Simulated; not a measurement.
# CaO/NaF: band offsets and transmission through a thin layer, part 2 of 2

Aim: the band alignment of CaO/NaF and what a thin layer of the second crystal passes. The lead is CaO rock salt(001) and the layer set into it NaF rock salt(001), on a common net of side 3.369 Å (-1.4 % and +1.4 % against typed lattice constants near PBE's). Layer spacings come from each crystal relaxed along the normal on that net, and the joins take the mean spacing. The first steps treat the bulk crystals alone.

PBE DFT, plane waves, PAW files (the session's first sound run).

So far. Step 7 (Transmission through the layer, stack CaO 8 / NaF 3 …): At the listed wavevectors the lead's channels close after -0.06 eV and open again at +3.63 eV (grid energies). At +3.83 eV, 0.2 eV over the upper of these grid energies, the mean transmission is 7.6e-7, and at -0.26 eV it is 8.3e-4. In the worse lead the potential repeats within 0.9 meV, which the program lets pass.

### 8. T(E) of the stack, stack CaO 8 / NaF 5, barrier thickness 11.72 Å

System of this step: CaO (8) / NaF (5). The cell holds 26 atoms: 8 O, 8 Ca, 5 F and 5 Na. Its edges and angles: a = 3.369 Å, b = 3.369 Å, c = 31.249 Å, α = 86.9°, β = 86.9°, γ = 90.0°. Regions: 0: CaO, 16 atoms (8 O and 8 Ca); 1: NaF, 10 atoms (5 F and 5 Na). The structure's axis is c.

The input, input.yaml:

```yaml
crystal:
  lattice:
    - [3.369, 0.0, 0.0]
    - [0.0, 3.369, 0.0]
    - [1.6845, 1.6845, 31.1584072151]
  atoms:
    - { symbol: O, position: [0.0, 0.0, 0.0] }
    - { symbol: Ca, position: [0.5, 0.5, 0.0] }
    - { symbol: O, position: [0.4609144753, 0.4609144753, 0.0781710494] }
    - { symbol: Ca, position: [-0.0390855247, -0.0390855247, 0.0781710494] }
    - { symbol: O, position: [-0.0781710494, -0.0781710494, 0.1563420989] }
    - { symbol: Ca, position: [0.4218289506, 0.4218289506, 0.1563420989] }
    - { symbol: O, position: [0.3827434258, 0.3827434258, 0.2345131483] }
    - { symbol: Ca, position: [-0.1172565742, -0.1172565742, 0.2345131483] }
[... 14 atom lines left out ...]
    - { symbol: F, position: [0.075737503, 0.075737503, 0.8485249939] }
    - { symbol: Na, position: [-0.424262497, -0.424262497, 0.8485249939] }
    - { symbol: F, position: [-0.4617256574, -0.4617256574, 0.9234513148] }
    - { symbol: Na, position: [0.0382743426, 0.0382743426, 0.9234513148] }
kpoints:
  mp_grid: { grid: [8, 8, 1] }
scf:
  occupations: { method: fixed }
  max_iter: 120
hamiltonian:
  xc: pbe
output:
  eigenvalues: true
  transmission:
    leads: [[6, 8]]
    kpoints: [[0.0, 0.0], [0.5, 0.5]]
    e_range: [-1.5, 5.6]
    de: 0.09
  write_potential: true
  write_density: true
  volumetric_format: npy
```

Command:

```
dft run input.yaml --threads 4 --pin off --max-ram 10240MiB --backend cpu --events-out ev --progress --plain --runs-dir out
```

Wall time 20 s (4 threads of Arm Neoverse V2, shared host); peak memory 1.5 GiB.

At the listed wavevectors the lead's channels close after -0.06 eV and open again at +3.63 eV (grid energies). At +3.83 eV, 0.2 eV over the upper of these grid energies, the mean transmission is 3.4e-11, and at -0.26 eV it is 6.6e-6. In the worse lead the potential repeats within 0.8 meV, which the program lets pass.

### 9. Transmission through the layer, stack CaO 8 / NaF 7, barrier thickness 16.39 Å

System of this step: CaO (8) / NaF (7). The cell holds 30 atoms: 8 O, 8 Ca, 7 F and 7 Na. Cell: a = 3.369 Å, b = 3.369 Å, c = 35.907 Å, α = 87.3°, β = 87.3°, γ = 90.0°. Regions: 0: CaO, 16 atoms (8 O and 8 Ca); 1: NaF, 14 atoms (7 F and 7 Na). The structure's axis is c.

The input, input.yaml:

```yaml
crystal:
  lattice:
    - [3.369, 0.0, 0.0]
    - [0.0, 3.369, 0.0]
    - [1.6845, 1.6845, 35.8275768509]
  atoms:
    - { symbol: O, position: [0.0, 0.0, 0.0] }
    - { symbol: Ca, position: [0.5, 0.5, 0.0] }
    - { symbol: O, position: [0.4660082316, 0.4660082316, 0.0679835368] }
    - { symbol: Ca, position: [-0.0339917684, -0.0339917684, 0.0679835368] }
    - { symbol: O, position: [-0.0679835368, -0.0679835368, 0.1359670737] }
    - { symbol: Ca, position: [0.4320164632, 0.4320164632, 0.1359670737] }
    - { symbol: O, position: [0.3980246947, 0.3980246947, 0.2039506105] }
    - { symbol: Ca, position: [-0.1019753053, -0.1019753053, 0.2039506105] }
[... 18 atom lines left out ...]
    - { symbol: F, position: [0.0658671383, 0.0658671383, 0.8682657233] }
    - { symbol: Na, position: [-0.4341328617, -0.4341328617, 0.8682657233] }
    - { symbol: F, position: [-0.4667136977, -0.4667136977, 0.9334273955] }
    - { symbol: Na, position: [0.0332863023, 0.0332863023, 0.9334273955] }
kpoints:
  mp_grid: { grid: [8, 8, 1] }
scf:
  occupations: { method: fixed }
  max_iter: 120
hamiltonian:
  xc: pbe
output:
  eigenvalues: true
  dos: { projected: true, e_range: [-5, 7], de: 0.05 }
  transmission:
    leads: [[6, 8]]
    kpoints: [[0.0, 0.0], [0.5, 0.5]]
    e_range: [-1.5, 5.6]
    de: 0.09
  write_potential: true
  write_density: true
  volumetric_format: npy
checkpoint:
  write: b7.run
  compress: false
  write_wavefunctions: false
```

It took 29 s on 4 threads; peak memory 1.8 GiB; 1.8 min of CPU time.

One spin. The transmission, mean over the listed wavevectors by energy, zero at the highest filled level on the SCF mesh:

```csv
energy (eV),"transmission, mean over the listed wavevectors"
-1.5000,3.0e-8
-1.2300,1.1e-7
-0.9600,1.2e-7
-0.7800,1.2e-7
-0.5100,9.4e-8
-0.2400,4.9e-8
0.0300,0
0.2100,0
0.4800,0
0.7500,0
1.0200,0
1.2900,0
1.4700,0
1.7400,0
2.0100,0
2.2800,0
2.4600,0
2.7300,0
3.0000,0
3.2700,0
3.5400,0
3.7200,8.0e-16
3.9900,2.5e-15
4.2600,3.9e-15
4.5300,4.9e-15
4.7100,5.4e-15
4.9800,0.227
5.2500,0.397
5.5200,0.499
```

At the listed wavevectors the lead's channels close after -0.06 eV and open again at +3.63 eV (grid energies). At +3.83 eV, 0.2 eV over the upper of these grid energies, the mean transmission is 1.5e-15, and at -0.26 eV it is 5.3e-8. In the worse lead the potential repeats within 0.9 meV, which the program lets pass.

### 10. The series together

Times are for 4 threads of Arm Neoverse V2, shared host. The runs compared:

```csv
no.,barrier thickness (Å),potential step in the lower lead (meV),time,memory (GiB)
1,4.72,1,9.3 s,0.95
2,7.05,0.9,14 s,1.2
3,11.72,0.8,20 s,1.5
4,16.39,0.9,29 s,1.8
```

The runs together. The transmission, mean over the listed wavevectors by energy, zero at the highest filled level on the SCF mesh:

```csv
energy (eV),4.72,7.05,11.72,16.39
-1.5000,0.00375,4.5e-4,3.6e-6,3.0e-8
-1.2300,0.0184,0.00187,1.4e-5,1.1e-7
-0.9600,0.0243,0.00221,1.6e-5,1.2e-7
-0.7800,0.0243,0.00214,1.6e-5,1.2e-7
-0.5100,0.0199,0.00180,1.2e-5,9.4e-8
-0.2400,0.00839,7.5e-4,6.0e-6,4.9e-8
0.0300,0,0,0,0
0.2100,0,0,0,0
0.4800,0,0,0,0
0.7500,0,0,0,0
1.0200,0,0,0,0
1.2900,0,0,0,0
1.4700,0,0,0,0
1.7400,0,0,0,0
2.0100,0,0,0,0
2.2800,0,0,0,0
2.4600,0,0,0,0
2.7300,0,0,0,0
3.0000,0,0,0,0
3.2700,0,0,0,0
3.5400,0,0,0,0
3.7200,5.9e-5,3.9e-7,1.8e-11,8.0e-16
3.9900,2.0e-4,1.3e-6,5.6e-11,2.5e-15
4.2600,3.0e-4,2.0e-6,8.6e-11,3.9e-15
4.5300,3.8e-4,2.4e-6,1.1e-10,4.9e-15
4.7100,4.1e-4,2.7e-6,1.2e-10,5.4e-15
4.9800,0.500,0.227,0.227,0.227
5.2500,0.487,0.354,0.372,0.397
5.5200,0.475,0.438,0.476,0.499
```

### 11. Band offsets

This step: Band offsets by the line-up of averaged potentials, PBE DFT, plane waves, PAW files.

The middles of both crystals in the thickest stack are taken as bulk-like. The averaged potential there ties each bulk run's band edges to one scale.

The input, align.yaml:

```yaml
offset:
  left: { bulk: { run: CaO.run }, window: [6.673, 11.544], period: 2.4357 }
  right: { bulk: { run: NaF.run }, window: [24.713, 29.382], period: 2.3346 }
  interface: { run: b7.run, axis: 3 }
```

Command:

```
dft align-bands align.yaml -- --threads 4 --pin off
```

It took 0.07 s on 4 threads.

Numbers from this step:

| Property | Result |
| --- | --- |
| valence-band offset | -3.341 eV |
| conduction-band offset | -0.9731 eV |
| line-up of the mean potentials | 2.008 eV |
| climb of the potential across the left window | -5.48e-5 eV |
| climb of the potential across the right window | -8.71e-5 eV |

The valence offset is -3.34 eV. Inside the windows the averaged potential varies by 3.0e-4 eV at most, within the program's limit of 0.03 eV. By hand: the valence edge lies +3.929 eV from the mean potential in the first crystal and -1.420 eV in the second, and the means differ by +2.008 eV across the join, so the offset is (-1.420) − (+3.929) + (+2.008) = -3.341 eV.

### 12. The alignment as a diagram

This step: Band alignment, PBE DFT, plane waves, PAW files.

No new run: the edges on one scale.

Band alignment, in eV, zero at the valence edge of the left side:

```csv
,conduction bottom,valence top
CaO (PBE),3.62,0.00
NaF (PBE),2.64,-3.34
```

### 13. Relaxing the interfaces

This step: PBE DFT, plane waves, PAW files.

The stack is relaxed at a fixed cell, since the spacings at the joins were only estimated. The total length stays as laid. The atoms in the middle of the lead are held.

Edit input.yaml of step 9 so:

```diff
@@ -43,16 +43,7 @@
   xc: pbe
+relax:
+  f_tol: 0.03
+  max_steps: 40
+  constraints: [{ sites: [2, 3, 4, 5, 6, 7, 8, 9, 10, 11, 12, 13] }]
 output:
-  eigenvalues: true
-  dos: { projected: true, e_range: [-5, 7], de: 0.05 }
-  transmission:
-    leads: [[6, 8]]
-    kpoints: [[0.0, 0.0], [0.5, 0.5]]
-    e_range: [-1.5, 5.6]
-    de: 0.09
-  write_potential: true
-  write_density: true
-  volumetric_format: npy
-checkpoint:
-  write: b7.run
-  compress: false
-  write_wavefunctions: false
+  forces: true
```

Command:

```
dft run input.yaml --threads 4 --pin off --max-ram 10240MiB --backend cpu --events-out ev --progress --plain --runs-dir out
```

The job ended after 36 s (4 threads; peak memory 1.8 GiB; 2.4 min of CPU time).

The steps of the relaxation:

```csv
step,energy less that of the first step (eV),largest force component (eV/Å)
1,0.0000,0.1675
2,-0.0086,0.0511
3,-0.0100,0.0073
```

The atoms that moved most (Å):

```csv
atom,dx,dy,dz,length
O15,0.000,0.000,-0.030,0.030
O1,0.000,0.000,0.030,0.030
Ca16,0.000,0.000,-0.026,0.026
Ca2,0.000,0.000,0.026,0.026
F29,0.000,0.000,-0.016,0.016
F17,0.000,0.000,0.016,0.016
Na28,0.000,0.000,-0.008,0.008
Na20,0.000,0.000,0.008,0.008
```

Numbers from this step:

```yaml
free_energy: -35183.5495 eV
fermi_energy: 5.929 eV
```

The largest force component on a free atom ends at 0.0073 eV/Å.

### 14. T(E) with relaxed joins, stack CaO 8 / NaF 7, barrier thickness 16.39 Å

This step: PBE DFT, plane waves, PAW files; ballistic transmission by layer matching, the first crystal as both leads.

T(E) again on the relaxed positions.

The input, input.yaml:

```yaml
crystal:
  lattice:
    - [3.369, 0.0, 0.0]
    - [0.0, 3.369, 0.0]
    - [1.6845, 1.6845, 35.8275768509]
  atoms:
    - { symbol: O, position: [-0.0004235917, -0.0004235917, 0.0008452397] }
    - { symbol: Ca, position: [0.49963543, 0.49963543, 0.0007271613] }
    - { symbol: O, position: [0.4660082316, 0.4660082316, 0.0679835368] }
    - { symbol: Ca, position: [-0.0339917684, -0.0339917684, 0.0679835368] }
    - { symbol: O, position: [-0.0679835368, -0.0679835368, 0.1359670737] }
    - { symbol: Ca, position: [0.4320164632, 0.4320164632, 0.1359670737] }
    - { symbol: O, position: [0.3980246948, 0.3980246948, 0.2039506105] }
    - { symbol: Ca, position: [-0.1019753052, -0.1019753052, 0.2039506105] }
[... 18 atom lines left out ...]
    - { symbol: F, position: [0.0659318615, 0.0659318615, 0.8681378629] }
    - { symbol: Na, position: [-0.4340133885, -0.4340133885, 0.8680284838] }
    - { symbol: F, position: [-0.4664909881, -0.4664909881, 0.9329825063] }
    - { symbol: Na, position: [0.0332245629, 0.0332245629, 0.933551347] }
kpoints:
  mp_grid: { grid: [8, 8, 1] }
scf:
  occupations: { method: fixed }
  max_iter: 120
hamiltonian:
  xc: pbe
output:
  eigenvalues: true
  dos: null
  transmission:
    leads: [[6, 8]]
    kpoints: [[0.0, 0.0], [0.5, 0.5]]
    e_range: [-1.5, 5.6]
    de: 0.09
  write_potential: true
  write_density: true
  volumetric_format: npy
checkpoint:
  write: relaxed.run
  compress: false
  write_wavefunctions: false
```

The job ended after 26 s (4 threads; peak memory 1.8 GiB; 1.7 min of CPU time).

This step gave:

| Quantity | Value |
| --- | --- |
| free energy | -35183.5504 eV |
| gap on the k-mesh | 2.974 eV |
| potential step in the lower lead | 3.1 meV |

One spin. Table of transmission, mean over the listed wavevectors by energy, zero at the highest filled level on the SCF mesh:

```csv
energy (eV),"transmission, mean over the listed wavevectors"
-1.50,4.1e-8
-1.32,1.2e-7
-1.14,1.4e-7
-0.96,1.4e-7
-0.78,1.2e-7
-0.51,8.2e-8
-0.33,5.6e-8
-0.15,2.3e-8
0.03,0
0.21,0
0.39,0
0.57,0
0.75,0
0.93,0
1.20,0
1.38,0
1.56,0
1.74,0
1.92,0
2.10,0
2.28,0
2.46,0
2.64,0
2.82,0
3.09,0
3.27,0
3.45,0
3.63,6.7e-17
3.81,1.3e-15
3.99,2.4e-15
4.17,3.3e-15
4.35,4.0e-15
4.53,4.5e-15
4.80,0.146
4.98,0.208
5.16,0.279
5.34,0.390
5.52,0.485
```

At the listed wavevectors the lead's channels close after -0.06 eV and open again at +3.63 eV (grid energies). At +3.83 eV, 0.2 eV over the upper of these grid energies, the mean transmission is 1.5e-15, and at -0.26 eV it is 4.4e-8. In the worse lead the potential repeats within 3.1 meV, which the program lets pass.

### 15. Band offsets on the relaxed joins

This step: Band offsets by the line-up of averaged potentials, PBE DFT, plane waves, PAW files.

The spacings at the joins set the interface dipole, so the alignment is repeated on the relaxed stack.

The input, align.yaml:

```yaml
offset:
  left: { bulk: { run: CaO.run }, window: [6.673, 11.544], period: 2.4357 }
  right: { bulk: { run: NaF.run }, window: [24.713, 29.382], period: 2.3346 }
  interface: { run: relaxed.run, axis: 3 }
```

Command:

```
dft align-bands align.yaml -- --threads 4 --pin off
```

The job ended after 0.07 s (4 threads).

Numbers from this step:

```yaml
valence_band_offset: -3.196 eV
conduction_band_offset: -0.8282 eV
line_up_of_the_mean_potentials: 2.153 eV
climb_of_the_potential_across_the_left_window: -6.65e-4 eV
climb_of_the_potential_across_the_right_window: -0.001372 eV
```

The valence offset is -3.20 eV. Inside the windows the averaged potential varies by 0.017 eV at most, within the program's limit of 0.03 eV. By hand: the valence edge lies +3.929 eV from the mean potential in the first crystal and -1.420 eV in the second, and the means differ by +2.153 eV across the join, so the offset is (-1.420) − (+3.929) + (+2.153) = -3.196 eV.

### 16. The same cell, other settings

This step: PBE DFT, plane waves, PAW files; ballistic transmission by layer matching, the first crystal as both leads; changed: basis.ecutwfc = "520 ev".

System of this step: CaO (8) / NaF (2). The cell holds 20 atoms: 8 O, 8 Ca, 2 F and 2 Na. Its edges and angles: a = 3.369 Å, b = 3.369 Å, c = 24.155 Å, α = 90.0°, β = 90.0°, γ = 90.0°. Regions: 0: CaO, 16 atoms (8 O and 8 Ca); 1: NaF, 4 atoms (2 F and 2 Na). The structure's axis is c.

This run repeats an earlier one, its twin (the barrier run, CaO 8 / NaF 2), with one setting changed (basis.ecutwfc; files written aside). The setting was drawn as a possible misstep, on purpose. Where the input is shown as a difference, that is against the step before, not the twin.

The input, input.yaml:

```yaml
crystal:
  lattice:
    - [3.369, 0.0, 0.0]
    - [0.0, 3.369, 0.0]
    - [0.0, 0.0, 24.1546527614]
  atoms:
    - { symbol: O, position: [0.0, 0.0, 0.0] }
    - { symbol: Ca, position: [0.5, 0.5, 0.0] }
    - { symbol: O, position: [0.5, 0.5, 0.1008371105] }
    - { symbol: Ca, position: [0.0, 0.0, 0.1008371105] }
    - { symbol: O, position: [0.0, 0.0, 0.2016742211] }
    - { symbol: Ca, position: [0.5, 0.5, 0.2016742211] }
    - { symbol: O, position: [0.5, 0.5, 0.3025113316] }
    - { symbol: Ca, position: [0.0, 0.0, 0.3025113316] }
    - { symbol: O, position: [0.0, 0.0, 0.4033484422] }
    - { symbol: Ca, position: [0.5, 0.5, 0.4033484422] }
    - { symbol: O, position: [0.5, 0.5, 0.5041855527] }
    - { symbol: Ca, position: [0.0, 0.0, 0.5041855527] }
    - { symbol: O, position: [0.0, 0.0, 0.6050226633] }
    - { symbol: Ca, position: [0.5, 0.5, 0.6050226633] }
    - { symbol: O, position: [0.5, 0.5, 0.7058597738] }
    - { symbol: Ca, position: [0.0, 0.0, 0.7058597738] }
    - { symbol: F, position: [0.0, 0.0, 0.804604108] }
    - { symbol: Na, position: [0.5, 0.5, 0.804604108] }
    - { symbol: F, position: [0.5, 0.5, 0.9012556658] }
    - { symbol: Na, position: [0.0, 0.0, 0.9012556658] }
kpoints:
  mp_grid: { grid: [8, 8, 1] }
scf:
  occupations: { method: fixed }
  max_iter: 120
hamiltonian:
  xc: pbe
output:
  eigenvalues: true
  transmission:
    leads: [[6, 8]]
    kpoints: [[0.0, 0.0], [0.5, 0.5]]
    e_range: [-1.5, 5.6]
    de: 0.09
  write_potential: true
  write_density: true
  volumetric_format: npy
basis:
  ecutwfc: "520 ev"
```

Command:

```
dft run input.yaml --threads 4 --pin off --max-ram 10240MiB --backend cpu --events-out ev --progress --plain --runs-dir out
```

Elapsed: 0.02 s, on 4 threads; peak memory 0.023 GiB.

The input was rejected at the start.

The program's message: “Error: YAML parse error: error: line 45 column 12: unknown unit factor `ev` — a unit is read by its exact case: `eV` is a unit here, `ev` is not”

The change that led to it: basis.ecutwfc = "520 ev".

### 17. Results

| Property | Result |
| --- | --- |
| valence-band offset (barrier less lead) | -3.34 eV |
| conduction-band offset (barrier less lead) | -0.973 eV |
| valence-band offset, relaxed joins | -3.20 eV |
| conduction-band offset, relaxed joins | -0.828 eV |

On joins as laid the valence offset is -3.34 eV and the conduction offset -0.97 eV. The gaps are staggered (type II): the layer blocks holes and collects electrons. Relaxing the joins moves the cell's gap from 2.81 to 2.97 eV. The offsets join the lowest edges, whatever their valley, so carriers of one wavevector can meet a higher barrier. On relaxed joins the offsets are -3.20 and -0.83 eV, of the same type. A semilocal functional narrows gaps, and that error enters the offsets. The transmission is the mean over the listed wavevectors alone, without spin-orbit coupling.

[Logs are printed without paths, hosts, clocks, repeated set-up lines and the standing remarks that a program may print on its own settings, such as how far it seeks lower states.]

[Hosts, paths, dates, database ids (printed as entryN), source tags and the programs' standing remarks are cut or masked in the printed files.]
